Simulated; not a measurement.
**How fast states decay through Sr2CuO2F**

Aim: relax a made-up compound, Sr2CuO2F, and see how good a tunnel barrier it would be. It is built by putting F for Br in the Sr2CuBrO2 structure of space group R-3m, with the volume rescaled by atomic radii. The parent structure comes from the Materials Project.

Calculated with an electronic-structure code; PBEsol DFT, plane waves, PAW files, in the first sound run; inputs show where later runs differ.

The structure was built from a prototype and need not be the compound's stable phase.

## 1. Set-up

It takes space group R-3m (No. 166, trigonal). Conventional cell: a = 3.890 Å, b = 3.890 Å, c = 27.226 Å, α = 90.00°, β = 90.00°, γ = 120.00°. Nearest to Sr lie 3 O at 2.33 Å and 3 F at 3.14 Å. Nearest to Cu lie 2 O at 1.73 Å. Nearest to F lie 6 Sr at 3.14 Å. Nearest to O lie 1 Cu at 1.73 Å and 3 Sr at 2.33 Å. It derives from Sr2CuBrO2. F for Br in the Sr2CuBrO2 structure of space group R-3m. Farther neighbours and most contacts between anions are not listed.

## 2. Relaxing the new crystal

The substituted atoms don't fit the parent's cell, so cell and atoms relax together. A small smearing keeps the run stable in case the gap closes on the way.

File input.yaml:

```yaml
crystal:
  lattice:
    - [1.9449420154, 1.1229127962, 9.0754620204]
    - [-1.9449420154, 1.1229127962, 9.0754620204]
    - [0.0, -2.2458255924, 9.0754620204]
  atoms:
    - { symbol: Sr, position: [0.25283633, 0.25283633, 0.25283633] }
    - { symbol: Sr, position: [0.74716367, 0.74716367, 0.74716367] }
    - { symbol: Cu, position: [0.5, 0.5, 0.5] }
    - { symbol: F, position: [0.0, 0.0, 0.0] }
    - { symbol: O, position: [0.43652211, 0.43652211, 0.43652211] }
    - { symbol: O, position: [0.56347789, 0.56347789, 0.56347789] }
kpoints:
  mp_grid: { grid: [6, 6, 6] }
scf:
  occupations: { method: gaussian, width: 0.03 }
hamiltonian:
  xc: pbesol
output:
  forces: true
  stress: true
relax:
  f_tol: 0.02
  max_steps: 60
  cell: {}
```

Run with:

```bash
dft run input.yaml --threads 2 --pin off --max-ram 4096MiB --backend cpu --events-out ev --progress --plain --runs-dir out
```

Numbers of over 12 decimals in the logs are rounded to 6 here.

What it wrote:

```text
basis.fft_grid_basis auto: the FFT boxes are laid along the combinations [[1, 0, -1], [0, 1, -1], [0, 0, 1]] of the cell's own vectors, 3.890, 3.890 and 9.349 Å long. The dense box has 27×27×64 points. Along the cell's own vectors, as sized, it would have 64×64×64, 5.62 times as many. Of the 12 symmetry operations that the crystal satisfies within crystal.symmetry.tolerance (time reversal apart; of a slab, those that [...]
Engine: dft, aarch64-unknown-linux-gnu
Pseudopotentials: kind: paw
Pseudopotential: Sr, paw, valence charge 10, recommended cutoff 420 eV (normal), Sr.paw
Pseudopotential: Cu, paw, valence charge 19, recommended cutoff 420 eV (normal), Cu.paw
Pseudopotential: F, paw, valence charge 7, recommended cutoff 420 eV (normal), F.paw
Pseudopotential: O, paw, valence charge 6, recommended cutoff 420 eV (normal), O.paw
Functional definition: PBEsol
  exchange = pbesol_x
  correlation = pbesol_c
Crystal: 6 atoms, lattice volume = 118.925 Å³
Basis set: ecut = 420 eV, 2323 PW (Γ), FFT grids on a1−a3, a2−a3, a3, exchange–correlation on 54×54×128 points (8 copies of the dense FFT grid, shifted against one another)
Bands: 35, of which v1, the nominal top of the filled ones, is band 29 counted from 1 (28 counted from 0)
Symmetry: 12 space group operations
Space group: R-3m (ITA 166), of the structure as read, at distance tolerance 4.9e-5 Å
k-points: 32 of 216
Non-local potential: Sr, projectors of the file, l = 0: 3, l = 1: 2, l = 2: 2
Non-local potential: Cu, projectors of the file, l = 0: 3, l = 1: 2, l = 2: 3, l = 3: 1
Non-local potential: F, projectors of the file, l = 0: 2, l = 1: 2, l = 2: 1
Non-local potential: O, projectors of the file, l = 0: 2, l = 1: 2, l = 2: 1
PAW form: soft (Blöchl's): semilocal exchange-correlation on the pseudo side does not see the compensation charge
PAW frozen core: Sr, regenerated for the run's functional, and the local potential with it (the file was generated under x = pbe(κ = 0.804, μ = 0.219515), c = pbe(β = 0.066725))
PAW frozen core: Cu, regenerated for the run's functional, and the local potential with it (the file was generated under x = pbe(κ = 0.804, μ = 0.219515), c = pbe(β = 0.066725))
PAW frozen core: F, regenerated for the run's functional, and the local potential with it (the file was generated under x = pbe(κ = 0.804, μ = 0.219515), c = pbe(β = 0.066725))
PAW frozen core: O, regenerated for the run's functional, and the local potential with it (the file was generated under x = pbe(κ = 0.804, μ = 0.219515), c = pbe(β = 0.066725))
PAW one-centre angular grid: Sr, 110 points (default); XC on 64 Gauss nodes
PAW one-centre angular grid: Cu, 590 points (default); XC on 64 Gauss nodes
PAW one-centre angular grid: F, 110 points (default); XC on 64 Gauss nodes
PAW one-centre angular grid: O, 110 points (default); XC on 64 Gauss nodes
Initial density: superposition of atomic densities (neutral atoms: chi_scale 0, normalization atom), corrected by the library's trained network
Initial wavefunctions: pseudopotential atomic-orbital guess
Functional: x = pbesol(κ = 0.804, μ = 0.123457), c = pbesol(β = 0.046)
SCF iter   1: F=—  HF=-15501.374625 eV  |F-HF|=—  |Δ(HF+E_count)|=         —  Δρ=1.20e-2  dr2=1.36e-1  ethr=1.77e-3  ⟨swp⟩=8.5  Hψ=6087  notcnv=0  defer=4
preconditioner: auto → Resta (q_TF=auto, 2.421 Å⁻¹)  ε∞=4.3  [insulator: Δε(μ)=2.283 eV  Ē_g=12.784 eV  σ=0.030 eV  W_gap=1.00  n_scr=30 (ndim 8)  ℏωp=23.1 eV  f_vac=0.127  D(μ)=0.00/eV (n_scr^D=0)  ε∞_Penn≈4.3]
SCF iter   2: F=—  HF=-15501.347253 eV  |F-HF|=—  |Δ(HF+E_count)|=   2.74e-2  Δρ=4.61e-3  dr2=1.47e-2  ethr=2.34e-4  ⟨swp⟩=2.6  Hψ=2275  notcnv=0  defer=58
SCF iter   3: F=—  HF=-15501.344623 eV  |F-HF|=—  |Δ(HF+E_count)|=   2.63e-3  Δρ=2.60e-3  dr2=4.94e-3  ethr=2.53e-5  ⟨swp⟩=2.0  Hψ=2124  notcnv=0  defer=58
SCF iter   4: F=—  HF=-15501.343841 eV  |F-HF|=—  |Δ(HF+E_count)|=   7.82e-4  Δρ=7.66e-4  dr2=5.67e-4  ethr=8.52e-6  ⟨swp⟩=2.0  Hψ=1522  notcnv=0  defer=58
SCF iter   5: F=—  HF=-15501.343951 eV  |F-HF|=—  |Δ(HF+E_count)|=   1.11e-4  Δρ=1.51e-4  dr2=4.66e-5  ethr=9.78e-7  ⟨swp⟩=2.6  Hψ=1593  notcnv=0  defer=58
SCF iter   6: F=—  HF=-15501.343933 eV  |F-HF|=—  |Δ(HF+E_count)|=   1.86e-5  Δρ=7.93e-5  dr2=7.14e-6  ethr=8.03e-8  ⟨swp⟩=2.0  Hψ=1775  notcnv=0  defer=58
SCF iter   7: F=—  HF=-15501.343934 eV  |F-HF|=—  |Δ(HF+E_count)|=   9.92e-7  Δρ=5.14e-5  dr2=2.50e-6  ethr=1.23e-8  ⟨swp⟩=2.0  Hψ=1800  notcnv=0  defer=58
SCF iter   8: F=—  HF=-15501.343933 eV  |F-HF|=—  |Δ(HF+E_count)|=   1.58e-7  Δρ=2.51e-5  dr2=5.76e-7  ethr=4.30e-9  ⟨swp⟩=2.1  Hψ=1741  notcnv=0  defer=58
SCF iter   9: F=-15501.343934 eV  HF=-15501.343934 eV  |F-HF|=1.77e-9  |Δ(HF+E_count)|=   1.16e-7  Δρ=4.85e-6  dr2=3.13e-8  ethr=1.72e-10  ⟨swp⟩=3.3  Hψ=4513  notcnv=0
SCF 1 converged in 9 iterations: F = -15501.343934 eV  dr2 = 3.13e-8
  greatest PAW one-centre occupation: 1.000 electrons in one spin orbital (limit 2), on the Cu atom at site 2 (counted from 0), in its partial waves of l = 0
relax step   1: F+E_penalty+E_count = -15501.34393357 eV  Δ(F+E_penalty+E_count) = +0.000e0 eV  max|allowed force component| = 1.524e0 eV/Å  Δτ_max = 0.0000 Å  P = +2.006 GPa  Ω = 118.925 Å³  (9 SCF iters, dr2 threshold 1.00e-7 eV, accepted)
Crystal: 6 atoms, lattice volume = 117.830 Å³
Basis set: ecut = 420 eV, 2315 PW (Γ), FFT grids on a1−a3, a2−a3, a3, exchange–correlation on 54×54×128 points (8 copies of the dense FFT grid, shifted against one another)
Initial density: handed on by an earlier stage of this run
Initial wavefunctions: those handed on with the density
iter 1 solved again at ethr=9.45e-4 eV; its pass at ethr=3.10e-3 eV (dr2=5.48e-1 eV) is discarded
SCF iter   1: F=—  HF=-15501.946223 eV  |F-HF|=—  |Δ(HF+E_count)|=         —  Δρ=1.85e-2  dr2=5.91e-1  ethr=9.45e-4  ⟨swp⟩=1.3  Hψ=6663  notcnv=0
eigensolver tolerance schedule calibrated: the retry pair's looser diagonalisation under-reported the residual by θ = 0.07 (0.14/decade); ethr = c·dr2/N_el runs at the constant in force after the calibration composes with the one it found (an armed cap, an earlier calibration), c = 5.1e-2
preconditioner: auto → Resta (q_TF=auto, 2.424 Å⁻¹)  ε∞=4.4  [insulator: Δε(μ)=1.333 eV  Ē_g=12.673 eV  σ=0.030 eV  W_gap=1.00  n_scr=30 (ndim 8)  ℏωp=23.2 eV  f_vac=0.091  D(μ)=0.00/eV (n_scr^D=0)  ε∞_Penn≈4.4]
SCF iter   2: F=—  HF=-15501.814413 eV  |F-HF|=—  |Δ(HF+E_count)|=   1.32e-1  Δρ=9.56e-3  dr2=1.43e-1  ethr=5.21e-4  ⟨swp⟩=3.2  Hψ=2161  notcnv=0
[...]
SCF iter   5: F=—  HF=-15502.038656 eV  |F-HF|=—  |Δ(HF+E_count)|=   9.28e-4  Δρ=1.78e-3  dr2=2.10e-3  ethr=1.61e-6  ⟨swp⟩=2.0  Hψ=2121  notcnv=0  defer=45
SCF iter   6: F=—  HF=-15502.038273 eV  |F-HF|=—  |Δ(HF+E_count)|=   3.82e-4  Δρ=2.95e-4  dr2=7.72e-5  ethr=1.61e-6  ⟨swp⟩=2.0  Hψ=2075  notcnv=0  defer=45
SCF iter   7: F=—  HF=-15502.038288 eV  |F-HF|=—  |Δ(HF+E_count)|=   1.51e-5  Δρ=1.57e-4  dr2=2.27e-5  ethr=1.33e-7  ⟨swp⟩=2.0  Hψ=1811  notcnv=0  defer=45
SCF iter   8: F=—  HF=-15502.038293 eV  |F-HF|=—  |Δ(HF+E_count)|=   4.24e-6  Δρ=4.45e-5  dr2=2.47e-6  ethr=3.91e-8  ⟨swp⟩=2.0  Hψ=1453  notcnv=0  defer=45
SCF iter   9: F=-15502.038294 eV  HF=-15502.038294 eV  |F-HF|=1.83e-8  |Δ(HF+E_count)|=   1.01e-6  Δρ=1.18e-5  dr2=1.87e-7  ethr=1.03e-9  ⟨swp⟩=5.2  Hψ=4699  notcnv=0
SCF 3 converged in 9 iterations: F = -15502.038294 eV  dr2 = 1.87e-7
relax step   3: F+E_penalty+E_count = -15502.03829369 eV  Δ(F+E_penalty+E_count) = -2.532e-1 eV  max|allowed force component| = 7.266e-1 eV/Å  Δτ_max = 0.1458 Å  P = -0.540 GPa  Ω = 111.596 Å³  energy of the carried Pulay correction = +1.541e-2 eV  (9 SCF iters, dr2 threshold 6.00e-7 eV, accepted)
[...]
relax step   4: F+E_penalty+E_count = -15502.08888818 eV  Δ(F+E_penalty+E_count) = -5.059e-2 eV  max|allowed force component| = 3.110e-1 eV/Å  Δτ_max = 0.0707 Å  P = +0.460 GPa  Ω = 108.315 Å³  energy of the carried Pulay correction = +2.263e-2 eV  (9 SCF iters, dr2 threshold 6.00e-7 eV, accepted)
[...]
relax step   5: F+E_penalty+E_count = -15502.09313389 eV  Δ(F+E_penalty+E_count) = -4.246e-3 eV  max|allowed force component| = 1.212e-1 eV/Å  Δτ_max = 0.0175 Å  P = +0.325 GPa  Ω = 108.190 Å³  energy of the carried Pulay correction = +2.291e-2 eV  (6 SCF iters, dr2 threshold 6.00e-7 eV, accepted)
[...]
relax step   6: F+E_penalty+E_count = -15502.09332327 eV  Δ(F+E_penalty+E_count) = -1.894e-4 eV  max|allowed force component| = 2.804e-2 eV/Å  Δτ_max = 0.0072 Å  P = -0.076 GPa  Ω = 108.528 Å³  energy of the carried Pulay correction = +2.216e-2 eV  (6 SCF iters, dr2 threshold 6.00e-7 eV, accepted)
[...]
relax step   7: F+E_penalty+E_count = -15502.09366577 eV  Δ(F+E_penalty+E_count) = -3.425e-4 eV  max|allowed force component| = 1.766e-3 eV/Å  Δτ_max = 0.0013 Å  P = +0.008 GPa  Ω = 108.399 Å³  energy of the carried Pulay correction = +2.245e-2 eV  (6 SCF iters, dr2 threshold 7.81e-8 eV, accepted)
[...]
relax step   8: F+E_penalty+E_count = -15502.08456231 eV  Δ(F+E_penalty+E_count) = +9.103e-3 eV  max|allowed force component| = 2.688e-3 eV/Å  Δτ_max = 0.0000 Å  P = -0.158 GPa  Ω = 108.399 Å³  stress off target by 3.01e-1 GPa  SCF on the basis re-selected at this cell (its energy is not comparable with the rows above)  (8 SCF iters)
[...]
relax step   9: F+E_penalty+E_count = -15502.08576023 eV  Δ(F+E_penalty+E_count) = -1.198e-3 eV  max|allowed force component| = 1.381e-3 eV/Å  Δτ_max = 0.0074 Å  P = +0.027 GPa  Ω = 108.022 Å³  energy of the carried Pulay correction = +7.904e-4 eV  (6 SCF iters, dr2 threshold 2.26e-7 eV, accepted)
iter 1 solved again at ethr=1.83e-6 eV; its pass at ethr=3.10e-3 eV (dr2=1.06e-3 eV) is discarded
SCF iter   1: F=—  HF=-15502.084898 eV  |F-HF|=—  |Δ(HF+E_count)|=         —  Δρ=3.88e-5  dr2=3.17e-7  ethr=1.83e-6  ⟨swp⟩=3.0  Hψ=8905  notcnv=0
eigensolver tolerance schedule: the retry pair's looser diagonalisation over-reported the residual by 3344.11 of it (diagonalisation noise at an unbounded share of the residual, at the tolerance the schedule requests for it); recorded, not acted on — ethr = c·dr2/N_el stays at c = 1.0e-1
preconditioner: auto → Resta (q_TF=auto, 2.460 Å⁻¹)  ε∞=4.5  [insulator: Δε(μ)=2.064 eV  Ē_g=12.981 eV  σ=0.030 eV  W_gap=1.00  n_scr=30 (ndim 8)  ℏωp=24.2 eV  f_vac=0.064  D(μ)=0.00/eV (n_scr^D=0)  ε∞_Penn≈4.5]
SCF iter   2: F=—  HF=-15502.084898 eV  |F-HF|=—  |Δ(HF+E_count)|=   6.06e-7  Δρ=1.98e-5  dr2=1.47e-7  ethr=5.46e-10  ⟨swp⟩=3.2  Hψ=2865  notcnv=0
SCF iter   3: F=—  HF=-15502.084899 eV  |F-HF|=—  |Δ(HF+E_count)|=   5.36e-7  Δρ=1.10e-5  dr2=4.87e-8  ethr=2.54e-10  ⟨swp⟩=2.0  Hψ=1553  notcnv=0
SCF iter   4: F=—  HF=-15502.084899 eV  |F-HF|=—  |Δ(HF+E_count)|=   1.42e-7  Δρ=8.54e-6  dr2=4.57e-8  ethr=8.39e-11  ⟨swp⟩=2.0  Hψ=2048  notcnv=0
SCF iter   5: F=—  HF=-15502.084899 eV  |F-HF|=—  |Δ(HF+E_count)|=   1.95e-9  Δρ=1.21e-6  dr2=2.47e-9  ethr=7.87e-11  ⟨swp⟩=2.0  Hψ=1461  notcnv=0
SCF iter   6: F=—  HF=-15502.084899 eV  |F-HF|=—  |Δ(HF+E_count)|=   1.57e-9  Δρ=7.00e-7  dr2=7.42e-10  ethr=4.27e-12  ⟨swp⟩=2.1  Hψ=1541  notcnv=0
SCF iter   7: F=-15502.084899 eV  HF=-15502.084899 eV  |F-HF|=4.00e-11  |Δ(HF+E_count)|=  9.68e-10  Δρ=2.55e-7  dr2=5.96e-11  ethr=1.00e-12  ⟨swp⟩=4.0  Hψ=5094  notcnv=0
SCF 10 converged in 7 iterations: F = -15502.084899 eV  dr2 = 5.96e-11
relax step  10: F+E_penalty+E_count = -15502.08489879 eV  Δ(F+E_penalty+E_count) = +8.614e-4 eV  max|allowed force component| = 1.122e-3 eV/Å  Δτ_max = 0.0000 Å  P = +0.017 GPa  Ω = 108.022 Å³  stress off target by 3.48e-2 GPa  SCF on the basis re-selected at this cell (its energy is not comparable with the rows above)  (7 SCF iters)
basis re-selected at this cell: Δ(F+E_penalty+E_count) = +8.614e-4 eV, ΔP = -0.010 GPa vs the last step (what re-selecting the basis moved, of the pressure what is left beyond the Pulay correction that the steps carried, after the strain that the cell walked since its last selection, with what the two solves' SCF thresholds leave and, on support functions, any second-order correction that the steps lacked; it is no m [...]
SCF converged after 7 iterations
Free energy (F): -15502.084899 eV
Harris-Foulkes:  -15502.084899 eV  (|F-HF|=4.00e-11)
Internal energy: -15502.084899 eV  (E = F + TS)
E sigma→0 (E₀):  -15502.084899 eV
Fermi energy:    8.132078 eV
--- Per-component energies (eV) ---
  E_band       = -727.583271
  E_kinetic    = 1349.575097
  E_local      = -8743.426639  (includes V_loc(G=0)·N_el)
  E_nonlocal   = 971.480027
  E_hartree    = 3547.392674
  E_xc         = -658.215586
  E_vxc        = -728.777206  (∫ρ·V_xc dr)
  E_paw        = -7414.395503  (= ΣΔE_a)
  E_vpaw       = -671.226741  (= ΣTr[D̂ρ^β])
  E_aug_tail   = 0.007206  (compensation charges beyond the density's cutoff)
  E_ewald      = -4555.090092
  E_core_change = 0.587915  (= ΣΔE_core)
  E_smearing   = -0.000000  (= −TS)
  E_closure    = 0.000000  (closes the sum)
  Σ components = -15502.084899   (vs F -15502.084899, Δ=0.00e0)
--- Forces (eV/Å), atoms counted from 1 ---
  atom   1  Sr    -0.00000000    -0.00000000     0.00112179
  atom   2  Sr     0.00000000     0.00000000    -0.00112179
  atom   3  Cu     0.00000000     0.00000000     0.00000000
  atom   4  F     -0.00000000    -0.00000000    -0.00000000
  atom   5  O     -0.00000000    -0.00000000    -0.00014307
  atom   6  O      0.00000000     0.00000000     0.00014307
  max |Σ_I F_I| component: 1.85e-17 eV/Å
--- Stress (GPa, compression-positive) ---
        0.034822       0.000000       0.000000
        0.000000       0.034822      -0.000000
        0.000000      -0.000000      -0.018915
  P = ⅓ Tr σ = 0.0169 GPa (0.169 kbar)
--- Relaxed structure (8 steps of the walk, 8 accepted, 2 SCFs on fresh bases) ---
  F+E_penalty+E_count = -15502.08489879 eV   max|allowed force component| = 1.122e-3 eV/Å   (the final SCF, on the basis selected at the relaxed cell)
  cell:  # Å, volume = 108.0217 Å³
    - [1.952708, 1.127397, 8.177977]
    - [-1.952708, 1.127397, 8.177977]
    - [0, -2.254793, 8.177977]
  atoms:
    - { symbol: Sr, position: [0.267605, 0.267605, 0.267605] }
    - { symbol: Sr, position: [0.732395, 0.732395, 0.732395] }
    - { symbol: Cu, position: [0.5, 0.5, 0.5] }
    - { symbol: F, position: [0, 0, 0] }
    - { symbol: O, position: [0.427002, 0.427002, 0.427002] }
    - { symbol: O, position: [0.572998, 0.572998, 0.572998] }
```

Wall time 41 s (2 threads of Arm Neoverse V2, shared host); peak memory 0.45 GiB; 80 s of CPU time.

The steps of the relaxation:

| step | energy less that of the first step (eV) | largest force component (eV/Å) | pressure (GPa) | volume (Å³) |
| --- | --- | --- | --- | --- |
| 1 | 0.0000 | 1.5241 | 2.01 | 118.92 |
| 2 | -0.4412 | 1.1936 | -1.14 | 117.83 |
| 3 | -0.6944 | 0.7266 | -0.54 | 111.60 |
| 4 | -0.7450 | 0.3110 | 0.46 | 108.31 |
| 5 | -0.7492 | 0.1212 | 0.32 | 108.19 |
| 6 | -0.7494 | 0.0280 | -0.08 | 108.53 |
| 7 | -0.7497 | 0.0018 | 0.01 | 108.40 |
| 8* | -0.7406 | 0.0027 | -0.16 | 108.40 |
| 9 | -0.7418 | 0.0014 | 0.03 | 108.02 |
| 10* | -0.7410 | 0.0011 | 0.02 | 108.02 |

Relaxation steps marked * repeat the geometry before them on a plane-wave basis chosen anew for their cell, so energy and pressure can jump there.

The run keeps the 12 symmetry operations that it works with, so distortions that break them were not tested.

```csv
"conventional cell, symmetrised",before,after,change
a (Å),3.890,3.905,+0.4 %
b (Å),3.890,3.905,+0.4 %
c (Å),27.226,24.534,-9.9 %
volume (Å³/atom),19.82,18.00,-9.2 %
```

The atoms that moved most (Å, as changes of fractional coordinates times the final cell):

| atom | dx | dy | dz | length |
| --- | --- | --- | --- | --- |
| Sr1 | 0.000 | 0.000 | 0.362 | 0.362 |
| Sr2 | 0.000 | 0.000 | -0.362 | 0.362 |
| O6 | 0.000 | 0.000 | 0.234 | 0.234 |
| O5 | 0.000 | 0.000 | -0.234 | 0.234 |

This step gave:

```
free energy  : -15502.0849 eV
Fermi energy : 8.132 eV
pressure     : 0.01691 GPa
```

The largest force component on a free atom ends at 0.0011 eV/Å.

[end of part 1 of 3]

[Logs are printed without paths, hosts, clocks, repeated set-up lines and the standing remarks that a program may print on its own settings, such as how far it seeks lower states.]

[Hosts, paths, dates, database ids (printed as entryN), source tags and the programs' standing remarks are cut or masked in the printed files.]
